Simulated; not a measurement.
The crystal is BiTeBr (2H monolayer (Janus)).

The cell holds 3 atoms: 1 Bi, 1 Te and 1 Br. Cell: a = 4.228 Å, b = 4.228 Å, c = 30.900 Å, α = 90.0°, β = 90.0°, γ = 120.0°. Vacuum lies along c.

```xyz
3
Lattice="4.2284 0.0000 0.0000 -2.1142 3.6619 0.0000 0.0000 0.0000 30.9000" Properties=species:S:1:pos:R:3
Bi    0.0000    2.4413   15.5279
Te    2.1142    1.2206   17.3754
Br    2.1142    1.2206   13.5246
```

The structure was relaxed with PBE. At the settings of the band run the largest force is still 0.13 eV/Å. The runs that relaxed it are not among those shown. Spin-orbit coupling is left out unless a run names it. PAW set soft_2, made with PBE.

Gaps computed with an electronic-structure code without a self-energy: PBE 1.86 eV and PBE+SOC 0.81 eV.

**Question.** Estimate the G0W0@PBE gap with 6×6×1 mesh, 636 empty bands, screening to 70 eV, default PAW files.

About 2.77 eV: on its mesh the run moves the gap from 1.86 eV by +0.91 eV. Spin-orbit coupling is not in that value; its −1.05 eV at the PBE level would bring it to about 1.72 eV. Bands and cutoff are finite, so the gap is not at the basis limit. The miss can reach some tenths of an eV and take either sign; the mesh is an error of its own. Where an edge is built on 6p states of lead, bismuth or thallium, scalar-relativistic gaps usually stand too wide, by a few tenths to over one eV. The mesh in the plane is coarse for a sheet; gap and any exciton binding can still move on denser ones. The many-body steps are scalar-relativistic: spin-orbit coupling is not in them.

Measured cost of the runs behind these results (BiTeBr, 3 atoms, k-mesh 6×6×1, cutoff 420 eV), all on 8 threads of Arm Neoverse V2, shared host:

| run | level | empty bands | screening cutoff | frequencies | wall time |
| --- | --- | --- | --- | --- | --- |
| SCF and bands | PBE | – | – | – | 3.3 s |
| G0W0 | PBE | 636 | 70 eV | contour deformation | 4.7 min |
| SCF and bands | PBE, spin-orbit | – | – | – | 20 s |

[Paths, hosts, dates, memory and timing lines, banners, echoed tables and standing remarks are left out of the program output.]

[Logs are printed without paths, hosts, clocks, repeated set-up lines and the standing remarks that a program may print on its own settings, such as how far it seeks lower states.]

[Runs of the session that timed out or met a known fault of the program may be left out.]

[Cells called generated may have been cut or substituted from an entry of the Crystallography Open Database or the Materials Project.]

[Hosts, paths, dates, database ids (printed as entryN), source tags and the programs' standing remarks are cut or masked in the printed files.]
